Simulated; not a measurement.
# How many bands does the GW gap of C3N4 (graphitic carbon nitride, triazine, flat) need?

Aim: see how the G0W0 gap of C3N4 (graphitic carbon nitride, triazine, flat) on PBE moves with empty bands and screening cutoff, and what each rung costs.

Main program and level: unnamed code; G0W0 on PBE, plane waves, PAW; PAW set soft_1.

### Step 1. The starting structure

The cell holds 7 atoms: 3 C and 4 N. Cell: a = 4.782 Å, b = 4.782 Å, c = 23.200 Å, α = 90.0°, β = 90.0°, γ = 120.0°. Vacuum lies along c.

As a file:

```cif
data_structure
_symmetry_space_group_name_H-M 'P 1'
_symmetry_Int_Tables_number 1
_cell_length_a 4.7817
_cell_length_b 4.7817
_cell_length_c 23.2000
_cell_angle_alpha 90.000
_cell_angle_beta 90.000
_cell_angle_gamma 120.000
_cell_volume 459.39
loop_
_atom_site_label
_atom_site_type_symbol
_atom_site_fract_x
_atom_site_fract_y
_atom_site_fract_z
_atom_site_occupancy
C1 C 0.18652 0.84326 0.50000 1
C2 C 0.65674 0.31348 0.50000 1
C3 C 0.65674 0.84326 0.50000 1
N4 N 0.33680 0.16320 0.50000 1
N5 N 0.33680 0.67361 0.50000 1
N6 N 0.82639 0.16320 0.50000 1
N7 N 0.83333 0.66667 0.50000 1
```

The structure was relaxed with PBE. The runs that relaxed it are not among those shown. The Coulomb interaction is cut off across the vacuum.

### Step 2. 89 empty bands, screening to 19.5 eV

Now the one-shot GW correction: screening in the RPA, then the self-energy of the levels asked for. This step takes PAW set soft_1 files.

input.yaml

```yaml
crystal:
  lattice:
    - [4.7816677628, 0.0, 0.0]
    - [-2.3908338814, 4.141045755, 0.0]
    - [0.0, 0.0, 23.2]
  atoms:
    - { symbol: C, position: [0.1865246384, 0.8432623192, 0.5] }
    - { symbol: C, position: [0.6567376808, 0.3134753616, 0.5] }
    - { symbol: C, position: [0.6567376808, 0.8432623192, 0.5] }
    - { symbol: "N", position: [0.3368037031, 0.1631962969, 0.5] }
    - { symbol: "N", position: [0.3368037031, 0.6736074062, 0.5] }
    - { symbol: "N", position: [0.8263925938, 0.1631962969, 0.5] }
    - { symbol: "N", position: [0.8333333333, 0.6666666667, 0.5] }
  periodic: [true, true, false]
kpoints:
  mp_grid: { grid: [3, 3, 1] }
hamiltonian:
  xc: pbe
  pseudopotentials: { kind: paw, paw: { folder: soft_1 } }
scf:
  occupations: { method: fixed }
gw:
  n_empty_bands: 89
  ecut_chi: 19.5
  qp_bands: [v2, c2]
  qp_kpoints: band_edges
  screening: { model: contour_deformation }
```

Command:

```console
$ dft run input.yaml --threads 4 --pin off --max-ram 17510MiB --backend cpu --events-out ev --progress --plain --runs-dir out
```

Numbers of over 12 decimals in the logs are rounded to 6 here.

Log:

```text
Engine: dft, aarch64-unknown-linux-gnu
Pseudopotentials: kind: paw
Pseudopotential: C, paw, valence charge 4, recommended cutoff 420 eV (normal), soft_1/C.paw
Pseudopotential: N, paw, valence charge 5, recommended cutoff 420 eV (normal), soft_1/N.paw
Functional definition: PBE
  parameter kappa = 0.804
  parameter beta = 0.066725
  exchange = pbe_x(kappa = kappa, mu = beta*pi^2/3)
  correlation = pbe_c(beta = beta)
Crystal: 7 atoms, lattice volume = 459.386 Å³
Basis set: ecut = 420 eV, 8879 PW (Γ)
Bands: 23, of which v1, the nominal top of the filled ones, is band 16 counted from 1 (15 counted from 0)
Symmetry: 12 space group operations
Space group: P-6m2 (ITA 187), of the structure as read, at distance tolerance 7.7e-5 Å
k-points: 3 of 9 (time reversal used)
Non-local potential: C, projectors of the file, l = 0: 2, l = 1: 2, l = 2: 1
Non-local potential: N, projectors of the file, l = 0: 2, l = 1: 2, l = 2: 1
PAW form: soft (Blöchl's): semilocal exchange-correlation on the pseudo side does not see the compensation charge
PAW one-centre angular grid: C, 110 points (default); XC on 64 Gauss nodes
PAW one-centre angular grid: N, 110 points (default); XC on 64 Gauss nodes
Initial density: superposition of atomic densities (neutral atoms: chi_scale 0, normalization atom)
Initial wavefunctions: pseudopotential atomic-orbital guess
Functional: x = pbe(κ = 0.804, μ = 0.219515), c = pbe(β = 0.066725)
SCF iter   1: F=—  HF=-2290.583921 eV  |F-HF|=—  |Δ(HF+E_count)|=         —  Δρ=5.71e-2  dr2=1.31e1  ethr=3.10e-3  ⟨swp⟩=6.7  Hψ=378  notcnv=0  defer=15
preconditioner: auto → Resta (q_TF=auto, 1.750 Å⁻¹)  ε∞=1.4  [insulator: Δε(μ)=3.847 eV  Ē_g=16.549 eV  n_scr=54 (ndim 8)  ℏωp=9.8 eV  f_vac=0.810  ε∞_Penn≈1.4  vacuum switching on, ρ_ref=2.0e-2 e/Å³]
SCF iter   2: F=—  HF=-2287.006205 eV  |F-HF|=—  |Δ(HF+E_count)|=    3.58e0  Δρ=3.14e-2  dr2=2.94e0  ethr=3.10e-3  ⟨swp⟩=3.7  Hψ=190  notcnv=0  defer=15
SCF iter   3: F=—  HF=-2286.354644 eV  |F-HF|=—  |Δ(HF+E_count)|=   6.52e-1  Δρ=1.16e-2  dr2=4.22e-1  ethr=3.10e-3  ⟨swp⟩=3.0  Hψ=157  notcnv=0  defer=15
SCF iter   4: F=—  HF=-2286.274866 eV  |F-HF|=—  |Δ(HF+E_count)|=   7.98e-2  Δρ=5.44e-3  dr2=8.56e-2  ethr=1.32e-3  ⟨swp⟩=2.7  Hψ=137  notcnv=0  defer=14
SCF iter   5: F=—  HF=-2286.258588 eV  |F-HF|=—  |Δ(HF+E_count)|=   1.63e-2  Δρ=1.51e-3  dr2=3.26e-3  ethr=2.67e-4  ⟨swp⟩=2.0  Hψ=113  notcnv=0  defer=15
SCF iter   6: F=—  HF=-2286.259068 eV  |F-HF|=—  |Δ(HF+E_count)|=   4.80e-4  Δρ=3.11e-4  dr2=2.00e-4  ethr=1.02e-5  ⟨swp⟩=3.0  Hψ=110  notcnv=0  defer=15
SCF iter   7: F=—  HF=-2286.259148 eV  |F-HF|=—  |Δ(HF+E_count)|=   8.04e-5  Δρ=4.62e-5  dr2=5.64e-6  ethr=6.24e-7  ⟨swp⟩=2.3  Hψ=120  notcnv=0  defer=15
SCF iter   8: F=—  HF=-2286.259151 eV  |F-HF|=—  |Δ(HF+E_count)|=   2.45e-6  Δρ=2.32e-5  dr2=1.77e-6  ethr=1.76e-8  ⟨swp⟩=3.0  Hψ=140  notcnv=0  defer=15
SCF iter   9: F=-2286.259150 eV  HF=-2286.259150 eV  |F-HF|=7.32e-8  |Δ(HF+E_count)|=   6.99e-7  Δρ=5.72e-6  dr2=9.66e-8  ethr=3.13e-10  ⟨swp⟩=17.3  Hψ=591  notcnv=0
SCF 1 converged in 9 iterations: F = -2286.259150 eV  dr2 = 9.66e-8
  greatest PAW one-centre occupation: 0.817 electrons in one spin orbital (limit 2), on the N atom at site 5 (counted from 0), in its partial waves of l = 0
NSCF: frozen V_eff on 3 k-points
G₀W₀ screening: q 1/3
[... further progress lines ...]
NSCF: frozen V_eff on 1 k-points
SCF converged after 9 iterations
Free energy (F): -2286.259150 eV
Harris-Foulkes:  -2286.259150 eV  (|F-HF|=7.32e-8)
Internal energy: -2286.259150 eV  (E = F + TS)
E sigma→0 (E₀):  -2286.259150 eV
Fermi energy:    -4.516078 eV
--- Per-component energies (eV) ---
  E_band       = -456.148660
  E_kinetic    = 780.598580
  E_local      = -25813.580342  (includes V_loc(G=0)·N_el)
  E_nonlocal   = 210.199900
  E_hartree    = 12469.932931
  E_xc         = -373.400497
  E_vxc        = -467.701298  (∫ρ·V_xc dr)
  E_paw        = -813.229084  (= ΣΔE_a)
  E_vpaw       = -105.553050  (= ΣTr[D̂ρ^β])
  E_aug_tail   = 0.003837  (compensation charges beyond the density's cutoff)
  E_ewald      = 11253.215524
  E_smearing   = -0.000000  (= −TS)
  E_closure    = 0.000000  (closes the sum)
  Σ components = -2286.259150   (vs F -2286.259150, Δ=0.00e0)
--- Band table (eV) ---
  k-point 0: bands = [... 12 lower, -8.1521, -7.1655, -4.5161, -4.5161, -2.8777, -2.8777, -0.9264 (-0.9267°), -0.2067 (-0.2222°), ... 3 higher]
  k-point 1: bands = [... 12 lower, -8.3290, -6.7327, -6.3939, -4.8441, -2.3147, -1.3322, 0.0187 (0.0184°), 0.7603 (0.7456°), ... 3 higher]
  k-point 2: bands = [... 12 lower, -7.9723, -7.9236, -6.2087, -5.5847, -2.4983, 0.0333, 1.6274 (1.6274°), 1.7992 (1.7991°), ... 3 higher]
  ° read free of the cell's end (the report's vacuum.weakly_bound_levels)
--- G₀W₀: contour deformation, 6 samples at zero and on the imaginary axis and 1 off it, 9 q-points, 89 empty bands' worth ---
  eigenvalues of the whole cell's RPA ε∞ on this k-mesh (on a slab, of 1 + 4πα/V) = 1.0736, 1.6413, 1.6413; static W/v taken at q = 0 is 0.740381
  bands read: the sum over 105 bands ends inside a degenerate multiplet in 1 slot, whose members it reads at an even weight; the widest, k=0: bands 105 to 106 (counted from 1) at 1/2 each
  gw.qp_kpoints: band_edges: 3 of 3 stored k-points solved, in 1 pass; an edge of the gap read off the rows below is read off those points alone
  `?` marks the rows in doubt; gw_qp.tsv's column doubts and the gw_qp event give each row's grounds
    ik  band        ε_KS         Σx   Σc(E_QP)       V_xc       Z   E_QP_lin       E_QP  E_QP is
     0    15     -4.5161   -24.3381     3.7870   -19.4882  0.7837    -5.6091    -5.5790  root
     0    16     -4.5161   -24.3381     3.7870   -19.4882  0.7837    -5.6091    -5.5790  root
     0    17     -2.8777   -10.3882    -2.6494   -15.3307  0.8041    -0.4362    -0.5845  root ?
     0    18     -2.8777   -10.3882    -2.6494   -15.3307  0.8041    -0.4362    -0.5845  root ?
     1    15     -6.3939   -23.9988     4.3136   -18.5520  0.7403    -7.5910    -7.5271  root
     1    16     -4.8441   -24.2773     3.8907   -19.2769  0.7775    -5.9888    -5.9538  root
     1    17     -2.3147   -10.8054    -2.8886   -16.1048  0.7947     0.3077     0.0962  root ?
     1    18     -1.3322   -10.3459    -3.3070   -15.9934  0.7823     1.2938     1.0083  root ?
     2    15     -6.2087   -20.1411     2.2907   -17.5010  0.7928    -6.5606    -6.5582  root
     2    16     -5.5847   -23.7962     4.0373   -18.6326  0.7612    -6.7576    -6.7111  root
     2    17     -2.4983   -10.3651    -2.7865   -15.5508  0.7990     0.0937    -0.0991  root ?
     2    18      0.0333   -10.7222    -3.6801   -17.2087  0.7337     2.7545     2.8397  root
```

It took 8.6 s on 4 threads of Arm Neoverse V1, shared host; peak memory 0.88 GiB.

This step gave:

```
bands summed                                 : 105
plane waves in the screening matrix          : 95
q-points in the mesh                         : 9
G0W0 gap on the mesh                         : 4.994 eV
k of the valence top                         : 0, 0, 0
k of the conduction bottom                   : 0, 0, 0
starting gap on the mesh                     : 1.638 eV
Z at the valence top                         : 0.7837
Z at the conduction bottom                   : 0.8041
least direct G0W0 gap on the computed points : 4.994 eV
```

The gap on the mesh goes from 1.64 eV to 4.99 eV, a correction of +3.36 eV. The program marks an edge row as in doubt. Between the two edge states, bare exchange in place of the xc potential would open the gap by 9.79 eV, and correlation takes back 6.44 eV.

### Step 3. 254 empty bands, screening to 39 eV

Bands and screening cutoff are moved together, since each hides the error of the other.

input.yaml, as its differences from that of step 2:

```diff
@@ -22,4 +22,4 @@
 gw:
-  n_empty_bands: 89
-  ecut_chi: 19.5
+  n_empty_bands: 254
+  ecut_chi: 39.0
   qp_bands: [v2, c2]
```

Log:

```text
[...]
Crystal: 7 atoms, lattice volume = 459.386 Å³
Basis set: ecut = 420 eV, 8879 PW (Γ)
Bands: 23, of which v1, the nominal top of the filled ones, is band 16 counted from 1 (15 counted from 0)
Symmetry: 12 space group operations
[...]
k-points: 3 of 9 (time reversal used)
[...]
SCF iter   1: F=—  HF=-2290.583921 eV  |F-HF|=—  |Δ(HF+E_count)|=         —  Δρ=5.71e-2  dr2=1.31e1  ethr=3.10e-3  ⟨swp⟩=6.7  Hψ=378  notcnv=0  defer=15
[...]
SCF iter   9: F=-2286.259150 eV  HF=-2286.259150 eV  |F-HF|=7.32e-8  |Δ(HF+E_count)|=   6.99e-7  Δρ=5.72e-6  dr2=9.66e-8  ethr=3.13e-10  ⟨swp⟩=17.3  Hψ=591  notcnv=0
SCF 1 converged in 9 iterations: F = -2286.259150 eV  dr2 = 9.66e-8
[...]
NSCF: frozen V_eff on 3 k-points
G₀W₀ screening: q 1/3
[... further progress lines ...]
[...]
SCF converged after 9 iterations
Free energy (F): -2286.259150 eV
[...]
Internal energy: -2286.259150 eV  (E = F + TS)
E sigma→0 (E₀):  -2286.259150 eV
Fermi energy:    -4.516078 eV
[...]
--- Band table (eV) ---
  k-point 0: bands = [... 12 lower, -8.1521, -7.1655, -4.5161, -4.5161, -2.8777, -2.8777, -0.9264 (-0.9267°), -0.2067 (-0.2222°), ... 3 higher]
  k-point 1: bands = [... 12 lower, -8.3290, -6.7327, -6.3939, -4.8441, -2.3147, -1.3322, 0.0187 (0.0184°), 0.7603 (0.7456°), ... 3 higher]
  k-point 2: bands = [... 12 lower, -7.9723, -7.9236, -6.2087, -5.5847, -2.4983, 0.0333, 1.6274 (1.6274°), 1.7992 (1.7991°), ... 3 higher]
  ° read free of the cell's end (the report's vacuum.weakly_bound_levels)
[...]
0    15     -4.5161   -24.3381     4.1298   -19.4882  0.7627    -5.2489    -5.2361  root
     0    16     -4.5161   -24.3381     4.1298   -19.4882  0.7627    -5.2489    -5.2361  root
     0    17     -2.8777   -10.3882    -2.9170   -15.3307  0.7882    -0.7488    -0.8522  root ?
     0    18     -2.8777   -10.3882    -2.9170   -15.3307  0.7882    -0.7488    -0.8522  root ?
     1    15     -6.3939   -23.9988     4.6262   -18.5520  0.7191    -7.2441    -7.2145  root
     1    16     -4.8441   -24.2773     4.2370   -19.2769  0.7562    -5.6229    -5.6073  root
     1    17     -2.3147   -10.8054    -3.1642   -16.1048  0.7778    -0.0351    -0.1794  root ?
     1    18     -1.3322   -10.3459    -3.5472   -15.9934  0.7676     0.9612     0.7680  root ?
     2    15     -6.2087   -20.1411     2.2733   -17.5010  0.7706    -6.5779    -6.5755  root
     2    16     -5.5847   -23.7962     4.3566   -18.6326  0.7396    -6.4139    -6.3918  root
     2    17     -2.4983   -10.3651    -3.0724   -15.5508  0.7830    -0.2551    -0.3850  root ?
     2    18      0.0333   -10.7222    -4.4499   -17.2087  0.7206     2.4216     2.0700  root ?
```

The job ended after 31 s (4 threads; peak memory 2 GiB).

Numbers from this step:

```
bands summed                                 : 270
plane waves in the screening matrix          : 269
q-points in the mesh                         : 9
G0W0 gap on the mesh                         : 4.384 eV
k of the valence top                         : 0, 0, 0
k of the conduction bottom                   : 0, 0, 0
starting gap on the mesh                     : 1.638 eV
Z at the valence top                         : 0.7627
Z at the conduction bottom                   : 0.7882
least direct G0W0 gap on the computed points : 4.384 eV
```

Against the run with 3×3×1 mesh, 89 empty bands, screening to 19.5 eV, PAW set soft_1 files, the gap moves by −0.61 eV.

### Step 4. 546 empty bands, screening to 65 eV

input.yaml, as its differences from that of step 3:

```diff
@@ -21,5 +21,6 @@
   occupations: { method: fixed }
+  convergence: { dr2_threshold: 1.0e-10 }
 gw:
-  n_empty_bands: 254
-  ecut_chi: 39.0
+  n_empty_bands: 546
+  ecut_chi: 65.0
   qp_bands: [v2, c2]
```

Log:

```text
[...]
Crystal: 7 atoms, lattice volume = 459.386 Å³
Basis set: ecut = 420 eV, 8879 PW (Γ)
Bands: 23, of which v1, the nominal top of the filled ones, is band 16 counted from 1 (15 counted from 0)
Symmetry: 12 space group operations
[...]
k-points: 3 of 9 (time reversal used)
[...]
1    18     -1.3325   -10.3459    -3.7964   -15.9934  0.7597     0.6492     0.5186  root ?
     2    15     -6.2090   -20.1413     2.0665   -17.5010  0.7584    -6.7887    -6.7827  root
     2    16     -5.5850   -23.7963     4.2766   -18.6326  0.7344    -6.4984    -6.4721  root
     2    17     -2.4985   -10.3651    -3.3549   -15.5509  0.7746    -0.5803    -0.6677  root
     2    18      0.0330   -10.7222    -4.6638   -17.2087  0.7144     2.1096     1.8557  root ?
[key lines of the parts left out:]
SCF converged after 11 iterations
Free energy (F): -2286.259150 eV
Fermi energy:    -4.516363 eV
```

Wall time 1.8 min (4 threads); peak memory 4.6 GiB; 6.8 min of CPU time.

Numbers from this step:

| Quantity | Value |
| --- | --- |
| bands summed | 562 |
| plane waves in the screening matrix | 553 |
| G0W0 gap on the mesh | 4.208 eV |
| k of the valence top | 0, 0, 0 |
| k of the conduction bottom | 0, 0, 0 |
| starting gap on the mesh | 1.638 eV |
| least direct G0W0 gap on the computed points | 4.208 eV |

Against the run with 3×3×1 mesh, 254 empty bands, screening to 39 eV, PAW set soft_1 files, the gap moves by −0.18 eV.

[end of part 1 of 2]

[Paths, hosts, dates, memory and timing lines, banners, echoed tables and standing remarks are left out of the program output.]

[Logs are printed without paths, hosts, clocks, repeated set-up lines and the standing remarks that a program may print on its own settings, such as how far it seeks lower states.]

[Runs of the session that timed out or met a known fault of the program may be left out.]

[Cells called generated may have been cut or substituted from an entry of the Crystallography Open Database or the Materials Project.]

[Hosts, paths, dates, database ids (printed as entryN), source tags and the programs' standing remarks are cut or masked in the printed files.]
